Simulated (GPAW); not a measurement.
# Calculated records

## BN in line between two Pb chains: relaxation, then transmission at several levels

The cell holds 14 atoms: 12 Pb, 1 B and 1 N. Its edges and angles: a = 9.000 Å, b = 9.000 Å, c = 37.425 Å, α = 90.0°, β = 90.0°, γ = 90.0°. Regions: left lead, 6 atoms (6 Pb); channel, 2 atoms (1 B and 1 N); right lead, 6 atoms (6 Pb). Vacuum lies along a and b. The structure is stacked along c, and the current runs across the ab planes.

```
method                                             : GPAW LCAO, PAW setups; Landauer transmission from Green's functions with principal layers (ASE), zero bias (and 2 further levels or steps)
program                                            : GPAW 26.7.0
settings of one run                                : DZP basis, PBE, grid spacing 0.18 Å, smearing width 0.1 eV, energies (-2, 2, 0.025) eV, broadening 0.0001 eV, 1×1×2 SCF mesh, 13 k-points along the leads, period 8.7 Å, temperature 300 K, bias (0.1, 0.2, 0.5, 1, 1.5, 2) V
cost                                               : 7 runs, 31 min in all on 1 thread of Intel Xeon Platinum 8488C (Sapphire Rapids), shared host (the runs of this entry)
notes                                              : The leads kept an estimated spacing and the cell its length, so the junction may be under some tension or compression. The geometry comes from the orbital basis, which tends to overbind, and kept the symmetry of the start, so a structure of lower symmetry may lie lower. Spin-orbit coupling is left out, which matters for the heavy atoms here. The currents use the zero-bias T(E) throughout, which holds only while the bias is small against the distance to the nearest feature.
conductance                                        : 1.17 G₀
transmission at the Fermi level, mean of the spins : 1.18
thermopower                                        : about 0 (under 1.5 μV/K)
open channels of the lead there                    : 3
```

In the dzp basis the junction conducts 1.17 G₀ at 300 K, with T = 1.18 a spin at the Fermi level; the sz basis reaches that conductance within 10 %. Relaxation moved atoms by up to 0.12 Å and took the conductance from 1.38 to 1.17 G₀, as a ratio a larger change than the step from dzp to the minimal basis.

[Logs are printed without paths, hosts, clocks, repeated set-up lines and the standing remarks that a program may print on its own settings, such as how far it seeks lower states.]

[Hosts, paths, dates, database ids (printed as entryN), source tags and the programs' standing remarks are cut or masked in the printed files.]
